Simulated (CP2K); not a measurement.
# Inner-shell spectrum of 2-pyridone, part 2 of 3

Where do the core excitations of 2-pyridone lie (C K edge), and which settings decide that?

CP2K 2026.2; core excitations of 2-pyridone by linear-response TDDFT with core-valence separation.

So far. Step 2 (Relaxing the start structure): The optimisation converged. Bond lengths (Å): O1–C2 1.240, C2–C3 1.449, C2–N7 1.423, C3–C4 1.372, C4–C5 1.424, C5–C6 1.369, C6–N7 1.365, C–H 1.086 to 1.091, N–H 1.019.

**3. C K edge, PBEh(45%), aug-cc-pVDZ (continued)**

Level of this step: core excitations by linear-response TDDFT with core-valence separation, all-electron GAPW, PBEh(45%) (CP2K).

206 basis functions. The leading line of an atom is its first one with 35 % of the strongest within 2.5 eV of its lowest line over the strength cut. The first lines with a strength over 0.0015, states within 0.01 eV together:

```
                     atom  energy (eV)  states  strength, one atom
C2 (bonded to C, N and O)       283.41       1              0.0630
                                285.51       1              0.0072
                                288.52       1              0.0034
                                289.50       2              0.0239
                                289.94       1              0.0125
                                290.14       2              0.0022
                                290.29       1              0.0027
 C3 (bonded to 2 C and H)       280.87       1              0.0399
                                283.71       1              0.0050
                                284.49       1              0.0075
                                285.12       1              0.0044
                                285.86       1              0.0033
                                285.99       1              0.0023
                                286.05       1              0.0040
 C4 (bonded to 2 C and H)       281.02       1              0.0532
                                284.44       1              0.0041
                                284.79       1              0.0116
                                285.73       1              0.0029
                                286.44       1              0.0025
                                286.56       1              0.0033
                                287.44       1              0.0036
 C5 (bonded to 2 C and H)       281.73       1              0.0305
                                282.86       1              0.0188
                                284.12       1              0.0099
                                285.41       1              0.0018
                                285.88       2              0.0047
                                287.04       2              0.0060
                                287.25       1              0.0034
C6 (bonded to C, N and H)       281.97       1              0.0570
                                285.37       1              0.0150
                                285.58       1              0.0023
                                286.92       1              0.0031
                                287.34       1              0.0041
                                287.44       1              0.0024
                                288.42       1              0.0086
```

On this uncorrected scale the thresholds (GW2X ionisation energy less its shift, from the run below) lie at C2 289.0, C3 286.3, C4 287.0, C5 286.4 and C6 288.0 eV; lines above them are discretised continuum.

Broadened with Gaussians of full width 0.5 eV, alike atoms added (oscillator strength per eV; rows of zeros left out):

```
E (eV)    sum     C2     C3     C4
280.25  0.001  0.000  0.001  0.000
280.50  0.021  0.000  0.016  0.005
280.75  0.107  0.000  0.063  0.044
281.00  0.161  0.000  0.062  0.099
281.25  0.077  0.000  0.016  0.056
281.50  0.050  0.000  0.001  0.008
281.75  0.121  0.000  0.000  0.000
282.00  0.131  0.000  0.000  0.000
282.25  0.048  0.000  0.000  0.000
282.50  0.014  0.000  0.000  0.000
282.75  0.032  0.001  0.000  0.000
283.00  0.047  0.019  0.000  0.000
283.25  0.097  0.090  0.001  0.000
283.50  0.113  0.107  0.006  0.000
283.75  0.046  0.032  0.009  0.000
284.00  0.024  0.003  0.005  0.001
284.25  0.030  0.000  0.008  0.006
284.50  0.034  0.000  0.014  0.016
284.75  0.034  0.000  0.008  0.024
285.00  0.031  0.001  0.008  0.013
285.25  0.047  0.007  0.008  0.002
285.50  0.055  0.014  0.006  0.003
285.75  0.042  0.007  0.011  0.006
286.00  0.031  0.001  0.017  0.004
286.25  0.020  0.000  0.009  0.006
286.50  0.019  0.000  0.004  0.011
286.75  0.032  0.000  0.015  0.006
287.00  0.057  0.000  0.032  0.002
287.25  0.060  0.001  0.026  0.007
287.50  0.051  0.001  0.016  0.017
287.75  0.045  0.001  0.015  0.016
288.00  0.047  0.004  0.010  0.015
288.25  0.062  0.006  0.005  0.014
288.50  0.070  0.008  0.008  0.008
288.75  0.049  0.006  0.011  0.005
289.00  0.040  0.006  0.006  0.011
289.25  0.082  0.024  0.013  0.019
289.50  0.132  0.048  0.033  0.012
289.75  0.126  0.041  0.026  0.004
290.00  0.113  0.033  0.008  0.014
290.25  0.093  0.019  0.004  0.033
290.50  0.053  0.008  0.004  0.025
```

**4. GW2X correction, C K edge**

Changed: GW2X switched on. The orbitals of the earlier run with this functional and basis are copied in, so most of the SCF is skipped.

Input file run.inp:

```
&GLOBAL
  PROJECT mol
  RUN_TYPE ENERGY
  PRINT_LEVEL LOW
  PREFERRED_DIAG_LIBRARY SCALAPACK
&END GLOBAL
&FORCE_EVAL
  &DFT
    BASIS_SET_FILE_NAME EMSL_BASIS_SETS
    POTENTIAL_FILE_NAME POTENTIAL
    AUTO_BASIS RI_XAS MEDIUM
    CHARGE 0
    &MGRID
      CUTOFF 300
      REL_CUTOFF 50
      NGRIDS 5
    &END MGRID
    &QS
      METHOD GAPW
    &END QS
    &POISSON
      PERIODIC NONE
      PSOLVER WAVELET
    &END POISSON
    &SCF
      SCF_GUESS RESTART
      EPS_SCF 1.0E-07
      MAX_SCF 60
    &END SCF
    &XC
      &XC_FUNCTIONAL
        &HYB_GGA_XC_PBEH
          _BETA 0.45
        &END HYB_GGA_XC_PBEH
      &END XC_FUNCTIONAL
      &HF
        FRACTION 0.45
        &MEMORY
          MAX_MEMORY 6000
        &END MEMORY
      &END HF
    &END XC
    &XAS_TDP
      &DONOR_STATES
        DEFINE_EXCITED BY_INDEX
        ATOM_LIST 2 3 4 5 6
        STATE_TYPES 1s 1s 1s 1s 1s
        N_SEARCH 7
        LOCALIZE
      &END DONOR_STATES
      TAMM_DANCOFF T
      N_EXCITED 30
      GRID C 150 200
      &KERNEL
        RI_REGION 3
        &XC_FUNCTIONAL
          &HYB_GGA_XC_PBEH
            _BETA 0.45
          &END HYB_GGA_XC_PBEH
        &END XC_FUNCTIONAL
        &EXACT_EXCHANGE
          FRACTION 0.45
        &END EXACT_EXCHANGE
      &END KERNEL
      &GW2X
      &END GW2X
    &END XAS_TDP
    &LOCALIZE
    &END LOCALIZE
  &END DFT
  &SUBSYS
    &CELL
      ABC 14 14 14
      PERIODIC NONE
    &END CELL
    &TOPOLOGY
      &CENTER_COORDINATES
      &END CENTER_COORDINATES
    &END TOPOLOGY
    &COORD
      O     2.660069    0.353384    0.095500
      C     1.425871    0.245821    0.049532
      C     0.450431    1.317653    0.032192
      C    -0.897985    1.068396   -0.015572
      C    -1.409555   -0.260234   -0.051092
      C    -0.514035   -1.296051   -0.035962
      N     0.826544   -1.044221    0.009034
      H     0.848313    2.329646    0.062003
      H    -1.597403    1.905434   -0.026319
      H    -2.476538   -0.460662   -0.087752
      H    -0.808044   -2.344199   -0.057229
      H     1.492332   -1.814967    0.025665
    &END COORD
    &KIND O
      BASIS_SET aug-cc-pVDZ
      POTENTIAL ALL
    &END KIND
    &KIND C
      BASIS_SET aug-cc-pVDZ
      POTENTIAL ALL
    &END KIND
    &KIND N
      BASIS_SET aug-cc-pVDZ
      POTENTIAL ALL
    &END KIND
    &KIND H
      BASIS_SET aug-cc-pVDZ
      POTENTIAL ALL
    &END KIND
  &END SUBSYS
&END FORCE_EVAL
```

The run is started by

```bash
> OMP_NUM_THREADS=4 cp2k.psmp -i run.inp -o run.out
```

Numbers of over 12 decimals in the logs are rounded to 6 here.

Log:

```text
 [... SCF ...]
 Total energy:                                              -323.212834
 [...]
  # Start of calculations for donor state of type 1s for atom   4 of kind C
    The following localized MO(s) have been associated with the donor state(s)
    based on the overlap with the components of a minimal STO basis:
                                             Spin   MO index     overlap(sum)
                                                1          5          0.98007
    The next best overlap for spin 1 is 0.00000 for MO with index    1
    Mulliken population analysis retricted to the associated MO(s) yields:
                                                  Spin  MO index     charge
                                                     1         5      0.979
    - GW2X correction for donor MO with spin  1 and MO index    5:
                             iteration                convergence (eV)
                                     1                       11.144040
                                     2                        2.036284
                                     3                        0.026824
                                     4                        0.000004
      Final GW2X shift for this donor MO (eV):   5.897972
    Calculations done:
    First singlet XAS excitation energy (eV):                286.920277
    Ionization potentials for XPS (GW2X):                    292.869518
  # Start of calculations for donor state of type 1s for atom   5 of kind C
    The following localized MO(s) have been associated with the donor state(s)
    based on the overlap with the components of a minimal STO basis:
                                             Spin   MO index     overlap(sum)
                                                1          6          0.98005
    The next best overlap for spin 1 is 0.00000 for MO with index    1
    Mulliken population analysis retricted to the associated MO(s) yields:
                                                  Spin  MO index     charge
                                                     1         6      0.979
    - GW2X correction for donor MO with spin  1 and MO index    6:
                             iteration                convergence (eV)
[...]
Final GW2X shift for this donor MO (eV):   5.762313
    Calculations done:
    First singlet XAS excitation energy (eV):                287.496298
    Ionization potentials for XPS (GW2X):                    292.174513
  # Computing the RI 3-center Exchange integrals for batch    2(/   3) of 1 atoms of kind: C
  # Start of calculations for donor state of type 1s for atom   6 of kind C
    The following localized MO(s) have been associated with the donor state(s)
    based on the overlap with the components of a minimal STO basis:
                                             Spin   MO index     overlap(sum)
[...]
The next best overlap for spin 1 is 0.00000 for MO with index    1
    Mulliken population analysis retricted to the associated MO(s) yields:
                                                  Spin  MO index     charge
[...]
- GW2X correction for donor MO with spin  1 and MO index    4:
                             iteration                convergence (eV)
[...]
Final GW2X shift for this donor MO (eV):   5.801865
    Calculations done:
    First singlet XAS excitation energy (eV):                287.768748
    Ionization potentials for XPS (GW2X):                    293.799999
  # Computing the RI 3-center Exchange integrals for batch    3(/   3) of 2 atoms of kind: C
  # Start of calculations for donor state of type 1s for atom   2 of kind C
    The following localized MO(s) have been associated with the donor state(s)
    based on the overlap with the components of a minimal STO basis:
                                             Spin   MO index     overlap(sum)
[...]
The next best overlap for spin 1 is 0.00000 for MO with index    1
    Mulliken population analysis retricted to the associated MO(s) yields:
                                                  Spin  MO index     charge
[...]
- GW2X correction for donor MO with spin  1 and MO index    3:
                             iteration                convergence (eV)
[...]
Final GW2X shift for this donor MO (eV):   6.202541
    Calculations done:
    First singlet XAS excitation energy (eV):                289.609727
    Ionization potentials for XPS (GW2X):                    295.174708
  # Start of calculations for donor state of type 1s for atom   3 of kind C
    The following localized MO(s) have been associated with the donor state(s)
    based on the overlap with the components of a minimal STO basis:
                                             Spin   MO index     overlap(sum)
                                                1          7          0.98017
    The next best overlap for spin 1 is 0.00000 for MO with index    1
    Mulliken population analysis retricted to the associated MO(s) yields:
                                                  Spin  MO index     charge
                                                     1         7      0.979
    - GW2X correction for donor MO with spin  1 and MO index    7:
                             iteration                convergence (eV)
[...]
3                        0.035200
                                     4                        0.000007
      Final GW2X shift for this donor MO (eV):   5.704368
    Calculations done:
    First singlet XAS excitation energy (eV):                286.577353
    Ionization potentials for XPS (GW2X):                    292.038123
  !===========================================================================!
  !     End of TDDFPT driven X-rays absorption spectroscopy calculations      !
  !===========================================================================!
 ENERGY| Total FORCE_EVAL ( QS ) energy [hartree]           -321.589080
```

The job ended after 30 s (4 threads of Arm Neoverse V2, shared host; peak memory 2.9 GiB).

The closing ENERGY line (-321.589 Ha) differs from the SCF total energy (-323.213 Ha); it is printed after the GW2X step and isn't used here.

Against PBEh(45%) in aug-cc-pVDZ, the leading lines move by +6.20 eV (C2, to 289.61), +5.71 eV (C3, to 286.58), +5.90 eV (C4, to 286.92), +5.77 eV (C5, to 287.50) and +5.80 eV (C6, to 287.77).

```csv
atom,GW2X shift (eV),core ionisation energy (eV),leading line (eV),term value (eV)
C2,6.20,295.17,289.61,5.56
C3,5.70,292.04,286.58,5.46
C4,5.90,292.87,286.92,5.95
C5,5.76,292.17,287.50,4.67
C6,5.80,293.80,287.77,6.03
```

**5. Another basis, C K edge**

Changed: basis from aug-cc-pVDZ to 6-311G**.

Input file run.inp:

```
&GLOBAL
  PROJECT mol
  RUN_TYPE ENERGY
  PRINT_LEVEL LOW
  PREFERRED_DIAG_LIBRARY SCALAPACK
&END GLOBAL
&FORCE_EVAL
  &DFT
    BASIS_SET_FILE_NAME EMSL_BASIS_SETS
    POTENTIAL_FILE_NAME POTENTIAL
    AUTO_BASIS RI_XAS MEDIUM
    CHARGE 0
    &MGRID
      CUTOFF 300
      REL_CUTOFF 50
      NGRIDS 5
    &END MGRID
    &QS
      METHOD GAPW
    &END QS
    &POISSON
      PERIODIC NONE
      PSOLVER WAVELET
    &END POISSON
    &SCF
      SCF_GUESS ATOMIC
      EPS_SCF 1.0E-07
      MAX_SCF 60
    &END SCF
    &XC
      &XC_FUNCTIONAL
        &HYB_GGA_XC_PBEH
          _BETA 0.45
        &END HYB_GGA_XC_PBEH
      &END XC_FUNCTIONAL
      &HF
        FRACTION 0.45
        &MEMORY
          MAX_MEMORY 6000
        &END MEMORY
      &END HF
    &END XC
    &XAS_TDP
      &DONOR_STATES
        DEFINE_EXCITED BY_INDEX
        ATOM_LIST 2 3 4 5 6
        STATE_TYPES 1s 1s 1s 1s 1s
        N_SEARCH 7
        LOCALIZE
      &END DONOR_STATES
      TAMM_DANCOFF T
      N_EXCITED 30
      GRID C 150 200
      &KERNEL
        RI_REGION 3
        &XC_FUNCTIONAL
          &HYB_GGA_XC_PBEH
            _BETA 0.45
          &END HYB_GGA_XC_PBEH
        &END XC_FUNCTIONAL
        &EXACT_EXCHANGE
          FRACTION 0.45
        &END EXACT_EXCHANGE
      &END KERNEL
    &END XAS_TDP
    &LOCALIZE
    &END LOCALIZE
  &END DFT
  &SUBSYS
    &CELL
      ABC 14 14 14
      PERIODIC NONE
    &END CELL
    &TOPOLOGY
      &CENTER_COORDINATES
      &END CENTER_COORDINATES
    &END TOPOLOGY
    &COORD
      O     2.660069    0.353384    0.095500
      C     1.425871    0.245821    0.049532
      C     0.450431    1.317653    0.032192
      C    -0.897985    1.068396   -0.015572
      C    -1.409555   -0.260234   -0.051092
      C    -0.514035   -1.296051   -0.035962
      N     0.826544   -1.044221    0.009034
      H     0.848313    2.329646    0.062003
      H    -1.597403    1.905434   -0.026319
      H    -2.476538   -0.460662   -0.087752
      H    -0.808044   -2.344199   -0.057229
      H     1.492332   -1.814967    0.025665
    &END COORD
    &KIND O
      BASIS_SET 6-311G**
      POTENTIAL ALL
    &END KIND
    &KIND C
      BASIS_SET 6-311G**
      POTENTIAL ALL
    &END KIND
    &KIND N
      BASIS_SET 6-311G**
      POTENTIAL ALL
    &END KIND
    &KIND H
      BASIS_SET 6-311G**
      POTENTIAL ALL
    &END KIND
  &END SUBSYS
&END FORCE_EVAL
```

Log:

```text
 [... SCF ...]
 Total energy:                                              -323.241866
 [...]
  # Start of calculations for donor state of type 1s for atom   4 of kind C
    The following localized MO(s) have been associated with the donor state(s)
    based on the overlap with the components of a minimal STO basis:
                                             Spin   MO index     overlap(sum)
                                                1          5          0.99939
[...]
Mulliken population analysis retricted to the associated MO(s) yields:
                                                  Spin  MO index     charge
                                                     1         7      1.000
    Calculations done:
    First singlet XAS excitation energy (eV):                280.601509
  !===========================================================================!
  !     End of TDDFPT driven X-rays absorption spectroscopy calculations      !
  !===========================================================================!
 ENERGY| Total FORCE_EVAL ( QS ) energy [hartree]           -323.241866
```

It took 47 s on 4 threads; peak memory 1.9 GiB.

[end of part 2 of 3]

[Banner, clock and machine lines of the logs are left out without a mark of their own.]

[Logs are printed without paths, hosts, clocks, repeated set-up lines and the standing remarks that a program may print on its own settings, such as how far it seeks lower states.]

[Hosts, paths, dates, database ids (printed as entryN), source tags and the programs' standing remarks are cut or masked in the printed files.]
